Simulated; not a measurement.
# GaP/AlP: band offsets and transmission through a thin layer, part 2 of 3

Wanted: offsets, T(E) and decay with thickness for GaP/AlP. The lead is GaP zinc blende(001) and the layer set into it AlP zinc blende(001), on a common net of side 3.896 Å (+0.0 % and +0.0 % against typed lattice constants near PBE's). Layer spacings come from each crystal relaxed along the normal on that net, and the joins take bond lengths estimated from both crystals. The first steps treat the bulk crystals alone.

PBE DFT, plane waves, PAW files (the session's first sound run).

So far, gap on the k-mesh (eV): step 3 (band edges, crystal GaP zinc blende(001)) 1.57; step 5 (band edges, crystal AlP zinc blende(001)) 1.63. Also slowest decay in the lead, at its filling level (Å⁻¹): step 6 (transmission through the layer, stack GaP 14 / AlP 2 …) 0.0999.

## Step 7: T(E) of the stack, stack GaP 14 / AlP 4, barrier thickness 5.5 Å

System of this step: GaP (14) / AlP (4). The cell holds 18 atoms: 9 P, 7 Ga and 2 Al. Cell: a = 3.896 Å, b = 3.896 Å, c = 24.909 Å, α = 85.5°, β = 85.5°, γ = 90.0°. Regions: 0: GaP, 14 atoms (7 P and 7 Ga); 1: AlP, 4 atoms (2 P and 2 Al). The structure's axis is c.

A thicker layer on the same net, with the same lead.

input.yaml reads:

```yaml
crystal:
  lattice:
    - [3.8961583643, 0.0, 0.0]
    - [0.0, 3.8961583643, 0.0]
    - [1.9480791822, 1.9480791822, 24.755937479]
  atoms:
    - { symbol: P, position: [0.5, 0.0, 0.0] }
    - { symbol: Ga, position: [0.4722263697, 0.4722263697, 0.0555472606] }
    - { symbol: P, position: [-0.0555472606, 0.4444527394, 0.1110945213] }
    - { symbol: Ga, position: [-0.0833208909, -0.0833208909, 0.1666417819] }
    - { symbol: P, position: [0.3889054787, -0.1110945213, 0.2221890425] }
    - { symbol: Ga, position: [0.3611318484, 0.3611318484, 0.2777363031] }
    - { symbol: P, position: [-0.1666417819, 0.3333582181, 0.3332835638] }
    - { symbol: Ga, position: [-0.1944154122, -0.1944154122, 0.3888308244] }
    - { symbol: P, position: [0.2778109575, -0.2221890425, 0.444378085] }
    - { symbol: Ga, position: [0.2500373272, 0.2500373272, 0.4999253456] }
    - { symbol: P, position: [-0.2777363031, 0.2222636969, 0.5554726063] }
    - { symbol: Ga, position: [-0.3055099334, -0.3055099334, 0.6110198669] }
    - { symbol: P, position: [0.1667164362, -0.3332835638, 0.6665671275] }
    - { symbol: Ga, position: [0.1389428059, 0.1389428059, 0.7221143881] }
    - { symbol: P, position: [-0.3890149577, 0.1109850423, 0.7780299155] }
    - { symbol: Al, position: [-0.4168074352, -0.4168074352, 0.8336148703] }
    - { symbol: P, position: [0.0554000874, -0.4445999126, 0.8891998252] }
    - { symbol: Al, position: [0.02760761, 0.02760761, 0.94478478] }
kpoints:
  mp_grid: { grid: [6, 6, 1] }
scf:
  occupations: { method: fixed }
  max_iter: 120
hamiltonian:
  xc: pbe
output:
  eigenvalues: true
  transmission:
    leads: [[6, 8]]
    kpoints: [[0.0, 0.0]]
    e_range: [-1.5, 3.6]
    de: 0.06
  write_potential: true
  write_density: true
  volumetric_format: npy
  elf: true
```

On the command line:

```bash
dft run input.yaml --threads 8 --pin off --max-ram 20480MiB --backend cpu --events-out ev --progress --plain --runs-dir out
```

Wall time 14 s (8 threads of Arm Neoverse V2, shared host); peak memory 1.7 GiB.

This step gave:

```
free energy                      : -34365.7513 eV
Fermi energy                     : 6.304 eV
gap on the k-mesh                : 1.491 eV
potential step in the lower lead : 0.6 meV
```

One spin. Table of transmission, mean over the listed wavevectors by energy, zero at the highest filled level on the SCF mesh:

energy (eV), transmission, mean over the listed wavevectors and a bar:
```
    -1.50       2.84 ##############################
    -1.38       2.81 ##############################
    -1.20       2.74 #############################
    -1.08       2.68 ############################
    -0.96       2.60 ###########################
    -0.84       2.52 ###########################
    -0.66       2.37 #########################
    -0.54       2.24 ########################
    -0.42       2.09 ######################
    -0.24       1.77 ###################
    -0.12       1.45 ###############
     0.00       0.91 ##########
     0.18       0.00 
     0.30       0.00 
     0.42       0.00 
     0.54       0.00 
     0.72       0.00 
     0.84       0.00 
     0.96       0.00 
     1.14       0.00 
     1.26       0.00 
     1.38       0.00 
     1.56       0.00 
     1.68       0.10 #
     1.80       0.85 #########
     1.92       1.30 ##############
     2.10       2.00 #####################
     2.22       2.08 ######################
     2.34       2.11 ######################
     2.40       2.12 ######################
     2.52       2.11 ######################
     2.64       2.07 ######################
     2.76       1.99 #####################
     2.94       1.39 ###############
     3.06       0.82 #########
     3.18       0.13 #
     3.30       0.97 ##########
     3.48       1.00 ###########
     3.60       2.57 ###########################
```

Valence density in the ca plane at fractional y = 0.028, with atoms of P and Al within 0.2 Å of it. It is the smooth field of the valence electrons, not physical close to the nuclei.

Values in e/Å³, 6 rows by 16 columns, each cell a mean:
```
0.1 0.0 0.1 0.9 3.6 0.2 0.0 0.1 0.3 0.4 0.2 0.1 0.1 0.3 0.4 0.1
0.4 0.1 0.1 0.2 0.6 0.2 0.1 0.1 0.3 0.4 0.2 0.0 0.1 0.4 0.6 0.2
0.5 0.2 0.0 0.1 0.3 0.5 0.3 0.1 0.1 0.2 0.2 0.1 0.1 0.3 0.4 0.1
0.5 0.2 0.0 0.0 0.3 0.6 0.5 0.1 0.0 0.1 0.2 0.4 0.3 0.2 0.1 0.1
0.3 0.1 0.0 0.1 0.3 0.5 0.3 0.1 0.1 0.1 0.2 0.5 0.5 0.2 0.0 0.0
0.1 0.0 0.1 0.5 1.1 0.2 0.1 0.1 0.1 0.2 0.2 0.2 0.2 0.2 0.1 0.1
```
Columns run along c (16.0 Å, from fractional 0.00 to 0.64 of the cell), rows up along a (3.9 Å).

ELF in the ca plane at fractional y = 0.028, with atoms of P and Al within 0.2 Å of it. It is the smooth field of the valence electrons, not physical close to the nuclei.

Ten even steps from '0' (0.02) to '9' (0.94), each cell a mean:
```
64222321112577775211122222357642000013200156
64222100002578897521001124789876300001224899
64222210002577898631000015786578620000137999
53223321112578898531000015762168741000036996
22234555322477776421000015885368741000026860
00136777632345543111122223688777520000036883
00146788632222210001344322357764200001137999
00146788632221000002454311124421000012214899
21235677632222100002455210122100000123200277
53234555432355532001344321223310000123201023
```
Columns run along c (16.0 Å, from fractional 0.36 to 1.00 of the cell), rows up along a (3.9 Å). Atoms in or near the plane, at fractional coordinates: P at (0.00, 0.50), Al at (0.94, 0.03).

Electrostatic potential energy in the ca plane at fractional y = 0.028, with atoms of P and Al within 0.2 Å of it. With pseudopotentials it is smooth inside the atoms' cores, unlike the true potential.

Values in eV, 6 rows by 16 columns, each cell a mean:
```
  0   2   9   9   5   2   8  10   6   1   3   8  10   6  -8  -3
  0   1   9  10   0  -8   6   9  10   4 -18  -1  10   9   4  -2
  7   7   9   8   5   1   7   9  10   3 -21  -5   9  10   8 -14
 10   7   4   2   5   9  10   9   5   2  -3   5  10   9   7 -10
 10   7   2  -3   2  10  10   9  -4 -13   6  10  10   6  -6  -1
  7   7   7   5   6   9  10   9  -3 -14   5  10  10   3  -4  -4
```
Columns run along c (16.0 Å, from fractional 0.36 to 1.00 of the cell; values clipped at the 3rd and 97th percentile), rows up along a (3.9 Å). Atoms in or near the plane, at fractional coordinates: P at (0.00, 0.50), Al at (0.94, 0.03).

At the listed wavevectors the lead's channels close after +0.06 eV and open again at +1.68 eV (grid energies). At +1.88 eV, 0.2 eV over the upper of these grid energies, the mean transmission is 1.3, and at -0.14 eV it is 1.5. In the worse lead the potential repeats within 0.6 meV, which the program lets pass.

## Step 8: Transmission through the layer, stack GaP 14 / AlP 6, barrier thickness 8.25 Å

System of this step: GaP (14) / AlP (6). The cell holds 20 atoms: 10 P, 7 Ga and 3 Al. Its edges and angles: a = 3.896 Å, b = 3.896 Å, c = 27.508 Å, α = 90.0°, β = 90.0°, γ = 90.0°. Regions: 0: GaP, 14 atoms (7 P and 7 Ga); 1: AlP, 6 atoms (3 P and 3 Al). The structure's axis is c.

input.yaml reads:

```yaml
crystal:
  lattice:
    - [3.8961583643, 0.0, 0.0]
    - [0.0, 3.8961583643, 0.0]
    - [0.0, 0.0, 27.5080528128]
  atoms:
    - { symbol: P, position: [0.5, 0.0, 0.0] }
    - { symbol: Ga, position: [0.5, 0.5, 0.0499898892] }
    - { symbol: P, position: [0.0, 0.5, 0.0999797783] }
    - { symbol: Ga, position: [0.0, 0.0, 0.1499696675] }
    - { symbol: P, position: [0.5, 0.0, 0.1999595566] }
    - { symbol: Ga, position: [0.5, 0.5, 0.2499494458] }
    - { symbol: P, position: [0.0, 0.5, 0.299939335] }
    - { symbol: Ga, position: [0.0, 0.0, 0.3499292241] }
    - { symbol: P, position: [0.5, 0.0, 0.3999191133] }
    - { symbol: Ga, position: [0.5, 0.5, 0.4499090025] }
    - { symbol: P, position: [0.0, 0.5, 0.4998988916] }
    - { symbol: Ga, position: [0.0, 0.0, 0.5498887808] }
    - { symbol: P, position: [0.5, 0.0, 0.5998786699] }
    - { symbol: Ga, position: [0.5, 0.5, 0.6498685591] }
    - { symbol: P, position: [0.0, 0.5, 0.7001898708] }
    - { symbol: Al, position: [0.0, 0.0, 0.7502136829] }
    - { symbol: P, position: [0.5, 0.0, 0.8002374951] }
    - { symbol: Al, position: [0.5, 0.5, 0.8502613073] }
    - { symbol: P, position: [0.0, 0.5, 0.9002851194] }
    - { symbol: Al, position: [0.0, 0.0, 0.9503089316] }
kpoints:
  mp_grid: { grid: [6, 6, 1] }
scf:
  occupations: { method: fixed }
  max_iter: 120
hamiltonian:
  xc: pbe
output:
  eigenvalues: true
  transmission:
    leads: [[6, 8]]
    kpoints: [[0.0, 0.0]]
    e_range: [-1.5, 3.6]
    de: 0.06
  write_potential: true
  write_density: true
  volumetric_format: npy
```

Run time: 14 s. Hardware: 8 threads; peak memory 1.8 GiB.

One spin. Table of transmission, mean over the listed wavevectors by energy, zero at the highest filled level on the SCF mesh:

```
energy (eV)  transmission, mean over the listed wavevectors
      -1.50                                            2.84
      -1.38                                            2.84
      -1.20                                            2.83
      -1.08                                            2.80
      -0.96                                            2.72
      -0.84                                            2.57
      -0.66                                            2.21
      -0.54                                            1.90
      -0.42                                            1.58
      -0.24                                            1.10
      -0.12                                           0.790
       0.00                                           0.453
       0.18                                               0
       0.30                                               0
       0.42                                               0
       0.54                                               0
       0.72                                               0
       0.84                                               0
       0.96                                               0
       1.14                                               0
       1.26                                               0
       1.38                                               0
       1.56                                               0
       1.68                                          0.0306
       1.80                                            1.32
       1.92                                           0.896
       2.10                                            1.77
       2.22                                            1.89
       2.34                                            1.99
       2.52                                            2.05
       2.64                                            2.01
       2.76                                            1.87
       2.94                                            1.25
       3.06                                           0.154
       3.18                                           0.698
       3.30                                           0.993
       3.48                                           1.000
       3.60                                            2.49
```

At the listed wavevectors the lead's channels close after +0.06 eV and open again at +1.68 eV (grid energies). At +1.88 eV, 0.2 eV over the upper of these grid energies, the mean transmission is 0.96, and at -0.14 eV it is 0.84. In the worse lead the potential repeats within 0.6 meV, which the program lets pass.

## Step 9: T(E) of the stack, stack GaP 14 / AlP 8, barrier thickness 11 Å

System of this step: GaP (14) / AlP (8). The cell holds 22 atoms: 11 P, 7 Ga and 4 Al. Cell: a = 3.896 Å, b = 3.896 Å, c = 30.385 Å, α = 86.3°, β = 86.3°, γ = 90.0°. Regions: 0: GaP, 14 atoms (7 P and 7 Ga); 1: AlP, 8 atoms (4 P and 4 Al). The structure's axis is c.

input.yaml reads:

```yaml
crystal:
  lattice:
    - [3.8961583643, 0.0, 0.0]
    - [0.0, 3.8961583643, 0.0]
    - [1.9480791822, 1.9480791822, 30.2601681466]
  atoms:
    - { symbol: P, position: [0.5, 0.0, 0.0] }
    - { symbol: Ga, position: [0.4772783068, 0.4772783068, 0.0454433863] }
    - { symbol: P, position: [-0.0454433863, 0.4545566137, 0.0908867726] }
    - { symbol: Ga, position: [-0.0681650795, -0.0681650795, 0.136330159] }
    - { symbol: P, position: [0.4091132274, -0.0908867726, 0.1817735453] }
    - { symbol: Ga, position: [0.3863915342, 0.3863915342, 0.2272169316] }
    - { symbol: P, position: [-0.136330159, 0.363669841, 0.2726603179] }
    - { symbol: Ga, position: [-0.1590518521, -0.1590518521, 0.3181037042] }
    - { symbol: P, position: [0.3182264547, -0.1817735453, 0.3635470906] }
    - { symbol: Ga, position: [0.2955047616, 0.2955047616, 0.4089904769] }
    - { symbol: P, position: [-0.2272169316, 0.2727830684, 0.4544338632] }
    - { symbol: Ga, position: [-0.2499386248, -0.2499386248, 0.4998772495] }
    - { symbol: P, position: [0.2273396821, -0.2726603179, 0.5453206358] }
    - { symbol: Ga, position: [0.2046179889, 0.2046179889, 0.5907640222] }
    - { symbol: P, position: [-0.3182543443, 0.1817456557, 0.6365086886] }
    - { symbol: Al, position: [-0.3409914563, -0.3409914563, 0.6819829127] }
    - { symbol: P, position: [0.1362714316, -0.3637285684, 0.7274571368] }
    - { symbol: Al, position: [0.1135343196, 0.1135343196, 0.7729313608] }
    - { symbol: P, position: [-0.4092027925, 0.0907972075, 0.8184055849] }
    - { symbol: Al, position: [-0.4319399045, -0.4319399045, 0.863879809] }
    - { symbol: P, position: [0.0453229835, -0.4546770165, 0.9093540331] }
    - { symbol: Al, position: [0.0225858714, 0.0225858714, 0.9548282572] }
kpoints:
  mp_grid: { grid: [6, 6, 1] }
scf:
  occupations: { method: fixed }
  max_iter: 120
hamiltonian:
  xc: pbe
output:
  eigenvalues: true
  transmission:
    leads: [[6, 8]]
    kpoints: [[0.0, 0.0]]
    e_range: [-1.5, 3.6]
    de: 0.06
  write_potential: true
  write_density: true
  volumetric_format: npy
```

The job ended after 19 s (8 threads; peak memory 2.2 GiB; 2.5 min of CPU time).

At the listed wavevectors the lead's channels close after +0.06 eV and open again at +1.68 eV (grid energies). At +1.88 eV, 0.2 eV over the upper of these grid energies, the mean transmission is 0.50, and at -0.14 eV it is 0.46. In the worse lead the potential repeats within 0.7 meV, which the program lets pass.

## Step 10: Transmission through the layer, stack GaP 14 / AlP 10, barrier thickness 13.75 Å

System of this step: GaP (14) / AlP (10). The cell holds 24 atoms: 12 P, 7 Ga and 5 Al. Its edges and angles: a = 3.896 Å, b = 3.896 Å, c = 33.012 Å, α = 90.0°, β = 90.0°, γ = 90.0°. Regions: 0: GaP, 14 atoms (7 P and 7 Ga); 1: AlP, 10 atoms (5 P and 5 Al). The structure's axis is c.

input.yaml reads:

```yaml
crystal:
  lattice:
    - [3.8961583643, 0.0, 0.0]
    - [0.0, 3.8961583643, 0.0]
    - [0.0, 0.0, 33.0122834804]
  atoms:
    - { symbol: P, position: [0.5, 0.0, 0.0] }
    - { symbol: Ga, position: [0.5, 0.5, 0.0416549347] }
    - { symbol: P, position: [0.0, 0.5, 0.0833098693] }
    - { symbol: Ga, position: [0.0, 0.0, 0.124964804] }
    - { symbol: P, position: [0.5, 0.0, 0.1666197386] }
    - { symbol: Ga, position: [0.5, 0.5, 0.2082746733] }
    - { symbol: P, position: [0.0, 0.5, 0.2499296079] }
    - { symbol: Ga, position: [0.0, 0.0, 0.2915845426] }
    - { symbol: P, position: [0.5, 0.0, 0.3332394772] }
    - { symbol: Ga, position: [0.5, 0.5, 0.3748944119] }
    - { symbol: P, position: [0.0, 0.5, 0.4165493465] }
    - { symbol: Ga, position: [0.0, 0.0, 0.4582042812] }
    - { symbol: P, position: [0.5, 0.0, 0.4998592159] }
    - { symbol: Ga, position: [0.5, 0.5, 0.5415141505] }
    - { symbol: P, position: [0.0, 0.5, 0.5834452487] }
    - { symbol: Al, position: [0.0, 0.0, 0.6251284502] }
    - { symbol: P, position: [0.5, 0.0, 0.6668116518] }
    - { symbol: Al, position: [0.5, 0.5, 0.7084948534] }
    - { symbol: P, position: [0.0, 0.5, 0.750178055] }
    - { symbol: Al, position: [0.0, 0.0, 0.7918612566] }
    - { symbol: P, position: [0.5, 0.0, 0.8335444581] }
    - { symbol: Al, position: [0.5, 0.5, 0.8752276597] }
    - { symbol: P, position: [0.0, 0.5, 0.9169108613] }
    - { symbol: Al, position: [0.0, 0.0, 0.9585940629] }
kpoints:
  mp_grid: { grid: [6, 6, 1] }
scf:
  occupations: { method: fixed }
  max_iter: 120
hamiltonian:
  xc: pbe
output:
  eigenvalues: true
  transmission:
    leads: [[6, 8]]
    kpoints: [[0.0, 0.0]]
    e_range: [-1.5, 3.6]
    de: 0.06
  write_potential: true
  write_density: true
  volumetric_format: npy
```

Elapsed: 19 s, on 8 threads; peak memory 2.3 GiB; 2.4 min of CPU time.

At the listed wavevectors the lead's channels close after +0.06 eV and open again at +1.74 eV (grid energies). At +1.94 eV, 0.2 eV over the upper of these grid energies, the mean transmission is 1.1, and at -0.14 eV it is 0.25. In the worse lead the potential repeats within 0.6 meV, which the program lets pass.

## Step 11: T(E) of the stack, stack GaP 14 / AlP 12, barrier thickness 16.5 Å

System of this step: GaP (14) / AlP (12). The cell holds 26 atoms: 13 P, 7 Ga and 6 Al. Cell: a = 3.896 Å, b = 3.896 Å, c = 35.870 Å, α = 86.9°, β = 86.9°, γ = 90.0°. Regions: 0: GaP, 14 atoms (7 P and 7 Ga); 1: AlP, 12 atoms (6 P and 6 Al). The structure's axis is c.

input.yaml reads:

```yaml
crystal:
  lattice:
    - [3.8961583643, 0.0, 0.0]
    - [0.0, 3.8961583643, 0.0]
    - [1.9480791822, 1.9480791822, 35.7643988142]
  atoms:
    - { symbol: P, position: [0.5, 0.0, 0.0] }
    - { symbol: Ga, position: [0.4807752324, 0.4807752324, 0.0384495352] }
    - { symbol: P, position: [-0.0384495352, 0.4615504648, 0.0768990704] }
    - { symbol: Ga, position: [-0.0576743028, -0.0576743028, 0.1153486056] }
    - { symbol: P, position: [0.4231009296, -0.0768990704, 0.1537981408] }
    - { symbol: Ga, position: [0.403876162, 0.403876162, 0.192247676] }
    - { symbol: P, position: [-0.1153486056, 0.3846513944, 0.2306972112] }
    - { symbol: Ga, position: [-0.1345733732, -0.1345733732, 0.2691467464] }
[... 14 atom lines left out ...]
    - { symbol: P, position: [-0.4231767104, 0.0768232896, 0.8463534208] }
    - { symbol: Al, position: [-0.4424145239, -0.4424145239, 0.8848290478] }
    - { symbol: P, position: [0.0383476626, -0.4616523374, 0.9233046747] }
    - { symbol: Al, position: [0.0191098492, 0.0191098492, 0.9617803017] }
kpoints:
  mp_grid: { grid: [6, 6, 1] }
scf:
  occupations: { method: fixed }
  max_iter: 120
hamiltonian:
  xc: pbe
output:
  eigenvalues: true
  transmission:
    leads: [[6, 8]]
    kpoints: [[0.0, 0.0]]
    e_range: [-1.5, 3.6]
    de: 0.06
  write_potential: true
  write_density: true
  volumetric_format: npy
```

Run time: 26 s. Hardware: 8 threads; peak memory 2.7 GiB.

At the listed wavevectors the lead's channels close after +0.06 eV and open again at +1.74 eV (grid energies). At +1.94 eV, 0.2 eV over the upper of these grid energies, the mean transmission is 0.78, and at -0.14 eV it is 0.13. In the worse lead the potential repeats within 0.7 meV, which the program lets pass.

(Part 2 of 3 ends here.)

[Logs are printed without paths, hosts, clocks, repeated set-up lines and the standing remarks that a program may print on its own settings, such as how far it seeks lower states.]

[Hosts, paths, dates, database ids (printed as entryN), source tags and the programs' standing remarks are cut or masked in the printed files.]
